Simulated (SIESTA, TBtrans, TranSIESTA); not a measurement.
# Green-function transport: two K(110) faces with their outer planes 3.2 Å apart, part 3 of 4

How does two K(110) faces with their outer planes 3.2 Å apart carry current as the voltage rises? The current runs along the third cell vector; the first and last atoms are layers of the leads.

SIESTA 5.4.2, TranSIESTA 5.4.2 and TBtrans 5.4.2; PBE, numerical atomic orbitals (DZP), PseudoDojo norm-conserving files converted to PSML; Green functions with half-infinite leads (the session's first sound run).

So far, transmission at the Fermi level: step 4 (T(E) at 0 V) 0.829. Also open channels of the lead: step 4 0.858.

## (6) Transmission and current under bias, bias -0.3 V

This step: PBE, numerical atomic orbitals (DZP), PseudoDojo norm-conserving files converted to PSML; open system by non-equilibrium Green functions (TBtrans 5.4.2).

The transmission is formed anew from the Hamiltonian under bias, and the current is its integral weighted by the difference of the leads' Fermi functions.

TBT.fdf

```
TS.Voltage -0.3 eV
%block TBT.k
  10 0 0 0.0
  0 12 0 0.0
  0 0 1 0.0
%endblock TBT.k
%block TBT.Contour.line
  from -1.02 eV to 1.02 eV
  delta 0.04 eV
  method mid-rule
%endblock TBT.Contour.line
TBT.T.Bulk true
TBT.DOS.Gf true
TBT.T.Eig 0
TBT.Elecs.Eta 0.0001 eV
%include DEV.fdf
```

Command:

```sh
OMP_NUM_THREADS=1 mpirun -n 4 tbtrans TBT.fdf > main.tbt-0.3.out
```

Output:

```text
[set-up: chosen lines alone; mixer, timer, moment and ruler lines and repeats of a warning are left out throughout]
                           *  WELCOME TO TBtrans  *
reinit: Reading from file TBT.fdf
reinit: System Label: DEV
tbt: Number of transport k-points = 62
tbt: Electronic temperature (reference)             =  300.0000 K
tbt: Voltage                                        =   -0.3000 Volts
tbt:           >> Electrodes <<
tbt: >> Left
tbt:   Chemical shift                               =   -0.150000 eV
tbt:   Electronic temperature                       =  300.000000 K
tbt:   Electrode self-energy imaginary Eta          =  0.1000E-03 eV
tbt: >> Right
tbt:   Chemical shift                               =    0.150000 eV
tbt:   Electronic temperature                       =  300.000000 K
tbt:   Electrode self-energy imaginary Eta          =  0.1000E-03 eV
ts:              >> TBtrans contour <<
 Left principal cell is perfect!
 Right principal cell is perfect!
Region (4): [A]-device
  [ 3 -- 6 ]
  [ 1 -- 2 ]
  [ 3 -- 4 ]
  [ 7 -- 8 ]
  [ 5 -- 6 ]
Region (3): [TRI] device region
tbt: [memory] sum of electrode and sparse: 481.766 kB
tbt: Estimated file size of DEV.TBT.nc: 930.809 kB
[...]
Currents (ensure entire Fermi function window):
Left -> Right, V [V] / I [A]: -.300000     V / -.897097E-05 A
Left -> Right, V [V] / P [W]: -.300000     V / -.139531E-05 W
```

Elapsed: 2 s, on 4 MPI ranks of Arm Neoverse V1, shared host; peak memory 0.17 GiB.

This step gave:

* transmission at the Fermi level: 0.7629
* current: -1.79e-5 A, both spins

One spin; bias -0.3 V. The transmission by energy, zero at the mean Fermi level:

| energy (eV) | transmission |
| --- | --- |
| -1.000 | 0.377 |
| -0.960 | 0.392 |
| -0.880 | 0.447 |
| -0.840 | 0.458 |
| -0.800 | 0.463 |
| -0.720 | 0.478 |
| -0.680 | 0.491 |
| -0.640 | 0.513 |
| -0.560 | 0.551 |
| -0.520 | 0.560 |
| -0.440 | 0.595 |
| -0.400 | 0.610 |
| -0.360 | 0.634 |
| -0.280 | 0.665 |
| -0.240 | 0.689 |
| -0.200 | 0.696 |
| -0.120 | 0.715 |
| -0.080 | 0.738 |
| -0.040 | 0.754 |
| 0.000 | 0.763 |
| 0.040 | 0.785 |
| 0.080 | 0.808 |
| 0.120 | 0.834 |
| 0.200 | 0.861 |
| 0.240 | 0.877 |
| 0.280 | 0.882 |
| 0.360 | 0.925 |
| 0.400 | 0.939 |
| 0.440 | 0.944 |
| 0.520 | 0.930 |
| 0.560 | 0.894 |
| 0.640 | 0.877 |
| 0.680 | 0.877 |
| 0.720 | 0.860 |
| 0.800 | 0.903 |
| 0.840 | 0.907 |
| 0.880 | 0.801 |
| 0.960 | 0.704 |
| 1.000 | 0.696 |

The current is -17.9 μA for both spins, so I/V is 0.772 G0. TBtrans prints one spin, half of that. By hand: Landauer's sum over the window from -0.15 to 0.15 eV: T at five even points is 0.712, 0.740, 0.763, 0.805, 0.842, Simpson's rule gives a mean of 0.772, and I ≈ 77.48 µS × 0.772 × -0.3 V = -17.9 μA, with sharp Fermi edges.

## (7) The open system under bias, bias -0.6 V

This step: PBE, numerical atomic orbitals (DZP), PseudoDojo norm-conserving files converted to PSML; open system by non-equilibrium Green functions (TranSIESTA 5.4.2).

The bias moves on to -0.6 V from the last converged density.

DEV.fdf

```
SystemLabel DEV
NumberOfAtoms 8
NumberOfSpecies 1
%block ChemicalSpeciesLabel
  1 19 K
%endblock ChemicalSpeciesLabel
LatticeConstant 1.0 Ang
%block LatticeVectors
  5.280000 0.000000 0.000000
  2.640000 3.733524 0.000000
  0.000000 0.000000 29.334667
%endblock LatticeVectors
AtomicCoordinatesFormat Ang
%block AtomicCoordinatesAndAtomicSpecies
  0.000000 0.000000 1.866762 1
  2.640000 0.000000 5.600286 1
  0.000000 0.000000 9.333810 1
  2.640000 0.000000 13.067333 1
  0.000000 0.000000 16.267333 1
  2.640000 0.000000 20.000857 1
  0.000000 0.000000 23.734381 1
  2.640000 0.000000 27.467905 1
%endblock AtomicCoordinatesAndAtomicSpecies
XC.Functional GGA
XC.Authors PBE
PAO.BasisSize DZP
PAO.EnergyShift 0.01 Ry
PAO.SplitNorm 0.15
Mesh.Cutoff 300 Ry
ElectronicTemperature 300 K
Spin non-polarized
MaxSCFIterations 120
SCF.MustConverge true
SCF.DM.Tolerance 0.002
SCF.H.Tolerance 0.03 eV
TS.SCF.DM.Tolerance 0.0001
TS.SCF.H.Tolerance 3.675e-04 Ry
SCF.Mixer.Method Pulay
SCF.Mixer.Weight 0.05
SCF.Mixer.History 4
WriteMullikenPop 1
%block kgrid.MonkhorstPack
  6 0 0 0.0
  0 6 0 0.0
  0 0 2 0.0
%endblock kgrid.MonkhorstPack
%block TS.Elecs
  Left
  Right
%endblock TS.Elecs
%block TS.Elec.Left
  HS ELEC.TSHS
  DM-init bulk
  chemical-potential Left
  semi-inf-direction -A3
  electrode-position 1
  bulk true
  Eta 0.0001 eV
  Out-of-core true
  tbt.Out-of-core false
%endblock TS.Elec.Left
%block TS.Elec.Right
  HS ELEC.TSHS
  DM-init bulk
  chemical-potential Right
  semi-inf-direction +A3
  electrode-position end -1
  bulk true
  Eta 0.0001 eV
  Out-of-core true
  tbt.Out-of-core false
%endblock TS.Elec.Right
%block TS.ChemPots
  Left
  Right
%endblock TS.ChemPots
%block TS.ChemPot.Left
  mu V/2
  contour.eq
    begin
      C-Left
      T-Left
    end
%endblock TS.ChemPot.Left
%block TS.Contour.C-Left
  part circle
  from -60.0 eV + V/2 to -10 kT + V/2
  points 40
  method g-legendre
%endblock TS.Contour.C-Left
%block TS.Contour.T-Left
  part tail
  from prev to inf
  points 10
  method g-fermi
%endblock TS.Contour.T-Left
%block TS.ChemPot.Right
  mu -V/2
  contour.eq
    begin
      C-Right
      T-Right
    end
%endblock TS.ChemPot.Right
%block TS.Contour.C-Right
  part circle
  from -60.0 eV - V/2 to -10 kT - V/2
  points 40
  method g-legendre
%endblock TS.Contour.C-Right
%block TS.Contour.T-Right
  part tail
  from prev to inf
  points 10
  method g-fermi
%endblock TS.Contour.T-Right
TS.Elecs.Neglect.Principal true
TS.Contours.Eq.Pole 2.5 eV
%block TS.Contours.nEq
  neq
%endblock TS.Contours.nEq
%block TS.Contour.nEq.neq
  part line
  from -|V|/2 - 5 kT to |V|/2 + 5 kT
  delta 0.02 eV
  method mid-rule
%endblock TS.Contour.nEq.neq
Diag.ParallelOverK true
SaveElectrostaticPotential true
DM.UseSaveDM true
SolutionMethod transiesta
TS.Voltage -0.6 eV
TS.SCF.dQ.Converge false
TS.Contours.nEq.Eta 0.005 eV
```

Command:

```sh
OMP_NUM_THREADS=1 mpirun -n 4 siesta DEV.fdf > main.scf-0.6.out
```

Output:

```text
[...]
initatomlists: Number of atoms, orbitals, and projectors:      8    72   144
siesta: k-grid: Number of k-points = 46
ts: Voltage                                         =   -0.6000 Volts
Attempting to read DM, EDM from TSDE file... Succeeded...
InitMesh: MESH = 50 x 48 x 324 = 777600
[...]
iscf     Eharris(eV)        E_KS(eV)     FreeEng(eV)     dDmax    Ef(eV) dHmax(eV)
[...]
ts-scf:   12    -8104.381812    -8104.387518    -8104.387518  0.000304 -2.841798  0.011657
ts-q:    35.855    17.802     0.175    17.802     0.167 -0.149E-02
[...]
ts-scf:   14    -8104.374485    -8104.378274    -8104.378274  0.000167 -2.841798  0.002708
ts-q:    35.855    17.802     0.174    17.802     0.167 -0.192E-02
ts-scf:   15    -8104.375481    -8104.376885    -8104.376885  0.000064 -2.841798  0.003013
[...]
SCF Convergence by DM+H criterion
max |DM_out - DM_in|         :     0.0000637136
max |H_out - H_in|      (eV) :     0.0030125033
     Q(TS) - Q(dev)          :    -0.0019157095
SCF cycle converged after 15 iterations
Total charge                  [Q]  :     71.99808
Excess charge                [dQ]  : -1.91571E-03
siesta:         Total =   -6537.165932
siesta:         Fermi =      -2.841798
Job completed
```

Run time: 17 s. Hardware: 4 MPI ranks; peak memory 0.92 GiB.

Electrostatic, planar mean. Table of potential energy less that at 0 V, bias -0.6 V by z:

z (Å), potential energy less that at 0 V, bias -0.6 V (eV) and a bar from the least value:
```
        0     -0.300 ##
        1     -0.308 ##
        2     -0.316 #
        3     -0.325 #
        4     -0.334 
        5     -0.342 
        6     -0.338 
        7     -0.302 ##
        8     -0.245 ####
        9     -0.200 ######
       10     -0.174 ########
       11     -0.164 ########
       12     -0.173 ########
       13     -0.198 ######
       14     -0.229 #####
       15     -0.254 ####
       16     -0.254 ####
       17     -0.224 #####
       18     -0.181 #######
       19     -0.147 #########
       20     -0.107 ###########
       21     -0.015 ###############
       22      0.138 #####################
       23      0.282 ############################
       24      0.328 ##############################
       25      0.329 ##############################
       26      0.324 ##############################
       27      0.318 #############################
       28      0.311 #############################
       29      0.304 #############################
```

The open region is not held to a fixed charge; it ends 0.0019 electron under neutrality, which is small. Over a third of the bias falls in the electrode layers or within 2 Å of them; a longer scattering region was not tried.

## (8) Transmission and current under bias, bias -0.6 V

This step: PBE, numerical atomic orbitals (DZP), PseudoDojo norm-conserving files converted to PSML; open system by non-equilibrium Green functions (TBtrans 5.4.2).

Edit TBT.fdf of step 6 so:

```diff
@@ -1,2 +1,2 @@
-TS.Voltage -0.3 eV
+TS.Voltage -0.6 eV
 %block TBT.k
```

Command:

```sh
OMP_NUM_THREADS=1 mpirun -n 4 tbtrans TBT.fdf > main.tbt-0.6.out
```

Output:

```text
[set-up: chosen lines alone; mixer, timer, moment and ruler lines and repeats of a warning are left out throughout]
                           *  WELCOME TO TBtrans  *
reinit: Reading from file TBT.fdf
reinit: System Label: DEV
tbt: Number of transport k-points = 62
tbt: Electronic temperature (reference)             =  300.0000 K
tbt: Voltage                                        =   -0.6000 Volts
tbt:           >> Electrodes <<
tbt: >> Left
tbt:   Chemical shift                               =   -0.300000 eV
tbt:   Electronic temperature                       =  300.000000 K
[...]
tbt:   Chemical shift                               =    0.300000 eV
tbt:   Electronic temperature                       =  300.000000 K
tbt:   Electrode self-energy imaginary Eta          =  0.1000E-03 eV
ts:              >> TBtrans contour <<
 Left principal cell is perfect!
 Right principal cell is perfect!
Region (4): [A]-device
  [ 3 -- 6 ]
  [ 1 -- 2 ]
  [ 3 -- 4 ]
  [ 7 -- 8 ]
  [ 5 -- 6 ]
Region (3): [TRI] device region
tbt: [memory] sum of electrode and sparse: 481.766 kB
tbt: Estimated file size of DEV.TBT.nc: 930.809 kB
[...]
Currents (ensure entire Fermi function window):
Left -> Right, V [V] / I [A]: -.600000     V / -.165782E-04 A
Left -> Right, V [V] / P [W]: -.600000     V / -.525768E-05 W
```

The job ended after 2 s (4 MPI ranks; peak memory 0.18 GiB).

One spin; bias -0.6 V. Table of transmission by energy, zero at the mean Fermi level:

| energy (eV) | transmission |
| --- | --- |
| -1.000 | 0.311 |
| -0.920 | 0.357 |
| -0.800 | 0.404 |
| -0.720 | 0.456 |
| -0.600 | 0.468 |
| -0.520 | 0.492 |
| -0.440 | 0.538 |
| -0.320 | 0.593 |
| -0.240 | 0.620 |
| -0.160 | 0.643 |
| -0.040 | 0.704 |
| 0.000 | 0.710 |
| 0.040 | 0.722 |
| 0.160 | 0.761 |
| 0.240 | 0.809 |
| 0.280 | 0.838 |
| 0.320 | 0.809 |
| 0.440 | 0.772 |
| 0.520 | 0.799 |
| 0.600 | 0.794 |
| 0.680 | 0.876 |
| 0.720 | 0.850 |
| 0.800 | 0.831 |
| 0.920 | 0.749 |
| 1.000 | 0.740 |

The current is -33.2 μA for both spins, so I/V is 0.713 G0. TBtrans prints one spin, half of that. By hand: Landauer's sum over the window from -0.3 to 0.3 eV: T at five even points is 0.594, 0.653, 0.710, 0.760, 0.823, Simpson's rule gives a mean of 0.707, and I ≈ 77.48 µS × 0.707 × -0.6 V = -32.9 μA, with sharp Fermi edges.

## (9) Self-consistent junction under bias, bias -0.9 V

This step: PBE, numerical atomic orbitals (DZP), PseudoDojo norm-conserving files converted to PSML; open system by non-equilibrium Green functions (TranSIESTA 5.4.2).

The bias moves on to -0.9 V from the last converged density.

Edit DEV.fdf of step 7 so:

```diff
@@ -131,3 +131,3 @@
 SolutionMethod transiesta
-TS.Voltage -0.6 eV
+TS.Voltage -0.9 eV
 TS.SCF.dQ.Converge false
```

Command:

```sh
OMP_NUM_THREADS=1 mpirun -n 4 siesta DEV.fdf > main.scf-0.9.out
```

Output:

```text
[...]
initatomlists: Number of atoms, orbitals, and projectors:      8    72   144
siesta: k-grid: Number of k-points = 46
ts: Voltage                                         =   -0.9000 Volts
Attempting to read DM, EDM from TSDE file... Succeeded...
InitMesh: MESH = 50 x 48 x 324 = 777600
[...]
iscf     Eharris(eV)        E_KS(eV)     FreeEng(eV)     dDmax    Ef(eV) dHmax(eV)
[...]
ts-scf:   10    -8104.320063    -8104.322919    -8104.322919  0.000289 -2.841798  0.007244
ts-q:    35.886    17.802     0.161    17.802     0.143 -0.730E-02
[...]
ts-scf:   12    -8104.314961    -8104.316974    -8104.316974  0.000152 -2.841798  0.004617
ts-q:    35.887    17.802     0.161    17.802     0.143 -0.732E-02
ts-scf:   13    -8104.315862    -8104.316402    -8104.316402  0.000074 -2.841798  0.003242
[...]
SCF Convergence by DM+H criterion
max |DM_out - DM_in|         :     0.0000739043
max |H_out - H_in|      (eV) :     0.0032417660
     Q(TS) - Q(dev)          :    -0.0073236630
SCF cycle converged after 13 iterations
Total charge                  [Q]  :     71.99268
Excess charge                [dQ]  : -7.32366E-03
siesta:         Total =   -6537.105449
siesta:         Fermi =      -2.841798
Job completed
```

The job ended after 16 s (4 MPI ranks; peak memory 0.92 GiB).

Electrostatic, planar mean. Table of potential energy less that at 0 V, bias -0.9 V by z:

z (Å), potential energy less that at 0 V, bias -0.9 V (eV) and a bar from the least value:
```
        0     -0.450 ##
        1     -0.457 ##
        2     -0.467 #
        3     -0.479 #
        4     -0.493 
        5     -0.507 
        6     -0.504 
        7     -0.458 ##
        8     -0.383 ####
        9     -0.316 ######
       10     -0.269 #######
       11     -0.255 ########
       12     -0.278 #######
       13     -0.314 ######
       14     -0.336 #####
       15     -0.344 #####
       16     -0.330 ######
       17     -0.291 #######
       18     -0.251 ########
       19     -0.239 ########
       20     -0.211 #########
       21     -0.089 #############
       22      0.139 ####################
       23      0.367 ###########################
       24      0.447 ##############################
       25      0.459 ##############################
       26      0.461 ##############################
       27      0.461 ##############################
       28      0.459 ##############################
       29      0.455 ##############################
```

The open region is not held to a fixed charge; it ends 0.0073 electron under neutrality, which is small. Over a third of the bias falls in the electrode layers or within 2 Å of them; a longer scattering region was not tried.

## (10) Comparing the runs

Results by setting:

| bias (V) | excess charge of the open region (e) |
| --- | --- |
| -0.9 | -0.00732 |
| -0.6 | -0.00192 |
| -0.3 | 2.14e-4 |

(Continued in part 4 of 4.)

[Logs are printed without paths, hosts, clocks, repeated set-up lines and the standing remarks that a program may print on its own settings, such as how far it seeks lower states.]

[Hosts, paths, dates, database ids (printed as entryN), source tags and the programs' standing remarks are cut or masked in the printed files.]

[The hand estimate by Mott's formula is printed only where it lies within 25 % of the full integral.]
